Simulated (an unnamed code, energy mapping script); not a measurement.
# LiCoSe2 in the alpha-NaFeO2 structure: energy mapping under LDA+U (4.55 eV)

Aim: the exchange couplings of LiCoSe2 in the alpha-NaFeO2 structure from the energies of a few collinear orders, and the ordering temperature that they give.

Main program and level: unnamed code; LDA with U = 4.55 eV on Co d, ortho-atomic projectors; plane waves, U on orthogonalised atomic orbitals unless named otherwise, collinear spin, no spin–orbit coupling.

## (1) The structure

It takes space group R-3m (No. 166, trigonal). The conventional cell has a = 3.727 Å, b = 3.727 Å, c = 17.639 Å, α = 90.00°, β = 90.00°, γ = 120.00°. Nearest to Li lie 6 Se at 2.65 Å. Nearest to Co lie 6 Se at 2.56 Å. Se has 3 Co at 2.56 Å and 3 Li at 2.65 Å nearest. alpha-NaFeO2 prototype, lattice guessed from radii. Farther neighbours and most contacts between anions are not listed.

This cell was built for the study (alpha-NaFeO2 prototype, lattice guessed from radii), not taken from an experiment; the compound need not form in this structure.

The cell was relaxed beforehand in the unnamed code under PBE with U = 4.02 eV on Co d, ortho-atomic projectors, D3(BJ) dispersion, from parallel moments.

A Hubbard U penalises fractional filling of the shell. It raises the cost of virtual hops to the neighbours, so couplings that rest on such hops usually weaken.

## (2) Probe run

One run in the crystal's own cell, under PBEsol with U = 3.85 eV on Co d, ortho-atomic projectors, shows which elements keep a moment. Transition or f elements with 0.3 μB or more enter the spin model; moments induced on other atoms do not.

File input.yaml:

```yaml
crystal:
  lattice:
    - [1.863693924, 1.076004189, 5.879666996]
    - [-1.863693924, 1.076004189, 5.879666996]
    - [0.0, -2.152008377, 5.879666996]
  atoms:
    - { symbol: Li, position: [0.0, 0.0, 0.0] }
    - { symbol: Co, position: [0.5, 0.5, 0.5], spin: 3.0 }
    - { symbol: Se, position: [0.24517909, 0.24517909, 0.24517909] }
    - { symbol: Se, position: [0.75482091, 0.75482091, 0.75482091] }
magnetization:
  spin_polarized: true
kpoints:
  mp_grid: { grid: [8, 8, 8] }
hamiltonian:
  xc: pbesol
  hubbard:
    sites: [{ species: Co, l: d, u_eff: 3.85 }]
    projectors: ortho-atomic
scf:
  occupations: { method: fermi_dirac, width: 0.05 }
output:
  eigenvalues: true
```

Command:

```console
dft run input.yaml --threads 4 --pin off --max-ram 8192MiB --backend cpu --events-out ev --progress --plain --runs-dir out
```

Numbers of over 12 decimals in the logs are rounded to 6 here.

What it wrote:

```text
basis.fft_grid_basis auto: the FFT boxes are laid along the combinations [[1, 0, -1], [0, 1, -1], [0, 0, 1]] of the cell's own vectors, 3.727, 3.727 and 6.261 Å long. The dense box has 25×25×45 points. Along the cell's own vectors, as sized, it would have 45×45×45, 3.24 times as many. Of the 12 symmetry operations that the crystal satisfies within crystal.symmetry.tolerance (time reversal apart; of a slab, those that [...]
Engine: dft, aarch64-unknown-linux-gnu
Pseudopotentials: kind: paw
Pseudopotential: Li, paw, valence charge 3, recommended cutoff 420 eV (normal), Li.paw
Pseudopotential: Co, paw, valence charge 17, recommended cutoff 420 eV (normal), Co.paw
Pseudopotential: Se, paw, valence charge 16, recommended cutoff 420 eV (normal), Se.paw
Functional definition: PBEsol
  exchange = pbesol_x
  correlation = pbesol_c
Crystal: 4 atoms, lattice volume = 70.744 Å³
Basis set: ecut = 420 eV, 1399 PW (Γ), FFT grids on a1−a3, a2−a3, a3
Bands: 33, of which v1, the nominal top of the filled ones, is band 26 counted from 1 (25 counted from 0)
Symmetry: 12 space group operations
Space group: R-3m (ITA 166), of the structure as read, at distance tolerance 4.1e-5 Å
Magnetic group: BNS 166.97 (UNI 1327), of the structure as read, at distance tolerance 4.1e-5 Å
k-points: 65 of 512
Non-local potential: Li, projectors of the file, l = 0: 3, l = 1: 2, l = 2: 1
Non-local potential: Co, projectors of the file, l = 0: 3, l = 1: 2, l = 2: 3, l = 3: 1
Non-local potential: Se, projectors of the file, l = 0: 2, l = 1: 2, l = 2: 3, l = 3: 1
PAW form: soft (Blöchl's): semilocal exchange-correlation on the pseudo side does not see the compensation charge
PAW frozen core: Co, regenerated for the run's functional, and the local potential with it (the file was generated under x = pbe(κ = 0.804, μ = 0.219515), c = pbe(β = 0.066725))
PAW frozen core: Se, regenerated for the run's functional, and the local potential with it (the file was generated under x = pbe(κ = 0.804, μ = 0.219515), c = pbe(β = 0.066725))
PAW one-centre angular grid: Li, 110 points (default); XC on 64 Gauss nodes
PAW one-centre angular grid: Co, 590 points (default); XC on 64 Gauss nodes
PAW one-centre angular grid: Se, 590 points (default); XC on 64 Gauss nodes
Initial density: superposition of atomic densities (chi_scale 0.1, normalization cell, long waves kept (reshape's long-wave potential 0.02 eV rms))
Starting moments: Σ|m| = 3 μB on 1 of 4 sites
Initial wavefunctions: pseudopotential atomic-orbital guess
Functional: x = pbesol(κ = 0.804, μ = 0.123457), c = pbesol(β = 0.046)
[...]
spin=Collinear: Kerker preconditioning applied to the charge; magnetization (m = ρ↑ − ρ↓) channel mixes plain (no charge-response kernel on spin).
[...]
this SCF's setup event announced max_iter 8: a cap that the engine derives, which gives way to 174 iterations because this look along open shells stands lower than the state that it set out from. From here on the SCF can send more iterations than it announced.
[...]
SCF 4 converged in 8 iterations: F = -16144.381386 eV  dr2 = 5.26e-8
[...]
spin=Collinear: Kerker preconditioning applied to the charge; magnetization (m = ρ↑ − ρ↓) channel mixes plain (no charge-response kernel on spin).
[...]
SCF 5 converged in 2 iterations: F = -16144.381387 eV  dr2 = 4.31e-9
[...]
spin=Collinear: Kerker preconditioning applied to the charge; magnetization (m = ρ↑ − ρ↓) channel mixes plain (no charge-response kernel on spin).
[...]
an SCF along what the orbitals of the run's state read of its open shells (or to have them read: on a GPU, or by another smearing), with 8 of the crystal's symmetry operations given up (150 k-points in place of 65), reached no lower state that the run goes on to. This is no proof of a minimum
SCF converged after 2 iterations
Magnetization: 2.0593 μB (27.0296 up, 24.9704 down)
Absolute magnetization: 2.6690 μB (∫|ρ↑−ρ↓|, with the PAW one-centre terms)
Spin contamination: 0.3698 ħ² per cell (⟨S²⟩ above its minimum at these occupations)
Per-site moments (μB) at R_I (Å): [(0.021231, 1.095187), (2.264839, 1.055632), (-0.109113, 1.055632), (-0.109113, 1.055632)]
Free energy (F): -16144.381387 eV
Harris-Foulkes:  -16144.381387 eV  (|F-HF|=2.44e-9)
Internal energy: -16144.365547 eV  (E = F + TS)
E sigma→0 (E₀):  -16144.373467 eV
Entropy (-TS):   -0.015840 eV (-3.960 meV/atom)
Fermi energy:    8.763353 eV
--- Per-component energies (eV) ---
  E_band       = -1221.270117
  E_kinetic    = 705.010450
  E_local      = -9059.821298  (includes V_loc(G=0)·N_el)
  E_nonlocal   = -754.586335
  E_hartree    = 4188.770852
  E_xc         = -372.187063
  E_vxc        = -410.698518  (∫ρ·V_xc dr)
  E_hubbard    = 1.147059  (on-site DFT+U / exact-exchange correction)
  E_vhub       = -12.182775  (the Hubbard potential's part of the band-sum identity)
  E_paw        = -5240.689883  (= ΣΔE_a)
  E_vpaw       = -66.532854  (= ΣTr[D̂ρ^β])
  E_aug_tail   = -0.001182  (compensation charges beyond the density's cutoff)
  E_ewald      = -5614.213468
  E_core_change = 2.205320  (= ΣΔE_core)
  E_smearing   = -0.015840  (= −TS)
  E_closure    = 0.000000  (closes the sum)
  Σ components = -16144.381387   (vs F -16144.381387, Δ=0.00e0)
--- Band table (eV; the first three rows and the last of 130) ---
  k-point 0 ↑: bands = [... 22 lower, 4.7766, 8.8189, 8.8189, 9.1661, 9.3280, 9.3280, 12.8614, 12.8898, ... 3 higher]
  k-point 1 ↑: bands = [... 22 lower, 4.8250, 7.8508, 8.4112, 8.5890, 9.1432, 9.1474, 13.5487, 13.7798, ... 3 higher]
  k-point 2 ↑: bands = [... 22 lower, 5.0238, 6.3216, 7.0910, 8.0006, 8.8683, 8.9159, 13.2933, 15.0110, ... 3 higher]
  k-point 64 ↓: bands = [... 22 lower, 6.9153, 8.5119, 8.5119, 10.3280, 11.1295, 11.1295, 13.8851, 14.0820, ... 3 higher]
Occupation matrices written to <dir>
```

The job ended after 6.6 min (4 threads of Arm Neoverse N1, shared host; peak memory 2 GiB; 26 min of CPU time).

The column dr2 measures how far the density is from self-consistency, as an energy; F and HF (Harris–Foulkes) agree once it is small.

Spin moment in the sphere by atom:

```
atom  spin moment in the sphere (μB)
 Li1                            0.02
 Co2                            2.26
 Se3                           -0.11
 Se4                           -0.11
```

The run ends ferromagnetic; Co carries the moments.

## (3) Seed run in the crystal's own cell

A corrected shell can settle in several orbital fillings. One parallel run, with an occupation width a fifth wider than the orders use, therefore is to supply the occupation matrices.

input.yaml, the sections that differ from step 2:

```yaml
kpoints:
  mp_grid: { grid: [11, 11, 11] }
hamiltonian:
  xc: lda
  hubbard:
    sites: [{ species: Co, l: d, u_eff: 4.55 }]
    projectors: ortho-atomic
scf:
  occupations: { method: fermi_dirac, width: 0.048 }
# crystal, magnetization, output: as in step 2
```

What it wrote:

```text
basis.fft_grid_basis auto: the FFT boxes are laid along the combinations [[1, 0, -1], [0, 1, -1], [0, 0, 1]] of the cell's own vectors, 3.727, 3.727 and 6.261 Å long. The dense box has 25×25×45 points. Along the cell's own vectors, as sized, it would have 45×45×45, 3.24 times as many. Of the 12 symmetry operations that the crystal satisfies within crystal.symmetry.tolerance (time reversal apart; of a slab, those that [...]
Engine: dft, aarch64-unknown-linux-gnu
Pseudopotentials: kind: paw
Pseudopotential: Li, paw, valence charge 3, recommended cutoff 420 eV (normal), Li.paw
Pseudopotential: Co, paw, valence charge 17, recommended cutoff 420 eV (normal), Co.paw
Pseudopotential: Se, paw, valence charge 16, recommended cutoff 420 eV (normal), Se.paw
Functional definition: SPW92
  exchange = slater_x
  correlation = pw_c
Crystal: 4 atoms, lattice volume = 70.744 Å³
Basis set: ecut = 420 eV, 1399 PW (Γ), FFT grids on a1−a3, a2−a3, a3
Bands: 33, of which v1, the nominal top of the filled ones, is band 26 counted from 1 (25 counted from 0)
Symmetry: 12 space group operations
Space group: R-3m (ITA 166), of the structure as read, at distance tolerance 4.1e-5 Å
Magnetic group: BNS 166.97 (UNI 1327), of the structure as read, at distance tolerance 4.1e-5 Å
k-points: 146 of 1331
Non-local potential: Li, projectors of the file, l = 0: 3, l = 1: 2, l = 2: 1
Non-local potential: Co, projectors of the file, l = 0: 3, l = 1: 2, l = 2: 3, l = 3: 1
Non-local potential: Se, projectors of the file, l = 0: 2, l = 1: 2, l = 2: 3, l = 3: 1
PAW form: soft (Blöchl's): semilocal exchange-correlation on the pseudo side does not see the compensation charge
PAW frozen core: Co, regenerated for the run's functional, and the local potential with it (the file was generated under x = pbe(κ = 0.804, μ = 0.219515), c = pbe(β = 0.066725))
PAW frozen core: Se, regenerated for the run's functional, and the local potential with it (the file was generated under x = pbe(κ = 0.804, μ = 0.219515), c = pbe(β = 0.066725))
PAW one-centre angular grid: Li, 110 points (default); XC on 64 Gauss nodes
PAW one-centre angular grid: Co, 590 points (default); XC on 64 Gauss nodes
PAW one-centre angular grid: Se, 590 points (default); XC on 64 Gauss nodes
Initial density: superposition of atomic densities (chi_scale 0.1, normalization cell, long waves kept (reshape's long-wave potential 0.02 eV rms))
Starting moments: Σ|m| = 3 μB on 1 of 4 sites
Initial wavefunctions: pseudopotential atomic-orbital guess
Functional: x = slater, c = lda
SCF iter   1: F=—  HF=-16035.373899 eV  |F-HF|=—  |Δ(HF+E_count)|=         —  Δρ=2.96e-1 (↑4.67e-2 ↓2.96e-1)  dr2=7.15e1  dr2_m=1.11e1  M=0.601 μB ∫|m|=0.662 μB  β_m=0.30  ethr=3.10e-3  ⟨swp⟩=5.9  Hψ=36242  notcnv=0
[...]
SCF iter   2: F=—  HF=-16030.791313 eV  |F-HF|=—  |Δ(HF+E_count)|=    4.58e0  Δρ=1.55e-1 (↑4.37e-2 ↓1.55e-1)  dr2=1.63e1  dr2_m=2.40e0  M=3.650 μB ∫|m|=3.666 μB  β_m=1.00  ethr=3.10e-3  ⟨swp⟩=3.4  Hψ=24653  notcnv=0  defer=346
SCF iter   3: F=—  HF=-16028.719437 eV  |F-HF|=—  |Δ(HF+E_count)|=    2.07e0  Δρ=6.56e-2 (↑5.69e-2 ↓6.56e-2)  dr2=8.55e-1  dr2_m=2.30e0  M=2.175 μB ∫|m|=2.234 μB  β_m=0.30  ethr=3.10e-3  ⟨swp⟩=3.0  Hψ=21784  notcnv=0  defer=387
SCF iter   4: F=—  HF=-16029.518075 eV  |F-HF|=—  |Δ(HF+E_count)|=   7.99e-1  Δρ=6.35e-2 (↑2.90e-2 ↓6.35e-2)  dr2=6.78e0  dr2_m=2.33e-1  M=3.467 μB ∫|m|=3.489 μB  β_m=1.00  ethr=1.64e-3  ⟨swp⟩=3.0  Hψ=21847  notcnv=0  defer=414
SCF iter   5: F=—  HF=-16029.097991 eV  |F-HF|=—  |Δ(HF+E_count)|=   4.20e-1  Δρ=3.97e-2 (↑3.97e-2 ↓9.50e-3)  dr2=1.33e0  dr2_m=2.77e-1  M=2.950 μB ∫|m|=2.984 μB  β_m=0.30  ethr=1.64e-3  ⟨swp⟩=2.0  Hψ=12497  notcnv=0  defer=428
SCF iter   6: F=—  HF=-16029.217131 eV  |F-HF|=—  |Δ(HF+E_count)|=   1.19e-1  Δρ=3.71e-2 (↑3.21e-2 ↓3.71e-2)  dr2=1.64e-2  dr2_m=7.70e-1  M=2.436 μB ∫|m|=2.511 μB  β_m=0.30  ethr=1.64e-3  ⟨swp⟩=1.8  Hψ=10926  notcnv=0  defer=425
SCF iter   7: F=—  HF=-16029.371765 eV  |F-HF|=—  |Δ(HF+E_count)|=   1.55e-1  Δρ=2.90e-2 (↑2.90e-2 ↓1.40e-2)  dr2=2.12e-1  dr2_m=2.85e-1  M=2.464 μB ∫|m|=2.557 μB  β_m=1.00  ethr=3.16e-5  ⟨swp⟩=2.4  Hψ=19863  notcnv=0  defer=474
SCF iter   8: F=—  HF=-16029.538433 eV  |F-HF|=—  |Δ(HF+E_count)|=   1.67e-1  Δρ=3.53e-2 (↑1.12e-2 ↓3.53e-2)  dr2=4.98e-1  dr2_m=3.30e-1  M=1.861 μB ∫|m|=2.153 μB  β_m=0.30  ethr=3.16e-5  ⟨swp⟩=2.5  Hψ=18706  notcnv=0  defer=474
SCF iter   9: F=—  HF=-16029.649288 eV  |F-HF|=—  |Δ(HF+E_count)|=   1.11e-1  Δρ=3.90e-2 (↑1.10e-2 ↓3.90e-2)  dr2=7.12e-1  dr2_m=3.71e-1  M=1.613 μB ∫|m|=2.087 μB  β_m=0.30  ethr=3.16e-5  ⟨swp⟩=1.8  Hψ=13116  notcnv=0  defer=472
SCF iter  10: F=—  HF=-16029.834452 eV  |F-HF|=—  |Δ(HF+E_count)|=   1.85e-1  Δρ=6.00e-2 (↑1.17e-2 ↓6.00e-2)  dr2=2.26e0  dr2_m=6.84e-1  M=1.153 μB ∫|m|=1.963 μB  β_m=0.30  ethr=3.16e-5  ⟨swp⟩=1.5  Hψ=11437  notcnv=0  defer=472
[...]
spin-set hold released at iteration 15 (site moments contracting): the magnetisation degrees of freedom join the quasi-Newton model from the next iteration; the mixer history was flushed
[...]
SCF iter  28: F=-16030.176045 eV  HF=-16030.176045 eV  |F-HF|=4.28e-8  |Δ(HF+E_count)|=   7.34e-9  Δρ=4.92e-6 (↑4.92e-6 ↓4.29e-6)  dr2=4.92e-8  dr2_m=2.27e-10  M=0.144 μB ∫|m|=2.106 μB  β_m=0.90  ethr=1.92e-10  ⟨swp⟩=2.3  Hψ=19680  notcnv=0
SCF iter  29: F=-16030.176045 eV  HF=-16030.176045 eV  |F-HF|=3.35e-9  |Δ(HF+E_count)|=   3.52e-9  Δρ=1.72e-6 (↑7.02e-7 ↓1.72e-6)  dr2=4.17e-9  dr2_m=2.07e-10  M=0.144 μB ∫|m|=2.107 μB  ethr=9.47e-11  ⟨swp⟩=1.0  Hψ=20011  notcnv=0
SCF 1 converged in 29 iterations: F = -16030.176045 eV  dr2 = 4.17e-9
[...]
Symmetry: 4 space group operations
k-points: 366 of 1331
[...]
Starting moments: Σ|m| = 3 μB on 1 of 4 sites; this step starts from the density that it was given
[...]
spin=Collinear: Kerker preconditioning applied to the charge; magnetization (m = ρ↑ − ρ↓) channel mixes plain (no charge-response kernel on spin).
[...]
SCF 2 converged in 7 iterations: F = -16030.176045 eV  dr2 = 5.58e-9
[...]
spin=Collinear: Kerker preconditioning applied to the charge; magnetization (m = ρ↑ − ρ↓) channel mixes plain (no charge-response kernel on spin).
```

It took 6.8 min on 4 threads; peak memory 4.3 GiB.

The run was stopped unfinished when the time set aside for it ran out, so what it printed is not taken as a result.

No matrices came of it, so the orders below start without them.

(Continued in part 2 of 2.)

[Logs and program files are shortened in this print: banners, set-up blocks, solver, clock and traceback lines can be left out without a mark of their own.]

[Logs are printed without paths, hosts, clocks, repeated set-up lines and the standing remarks that a program may print on its own settings, such as how far it seeks lower states.]

[Hosts, paths, dates, database ids (printed as entryN), source tags and the programs' standing remarks are cut or masked in the printed files.]

[Where a cell is said to come from a database of computed structures, the database is the Materials Project.]
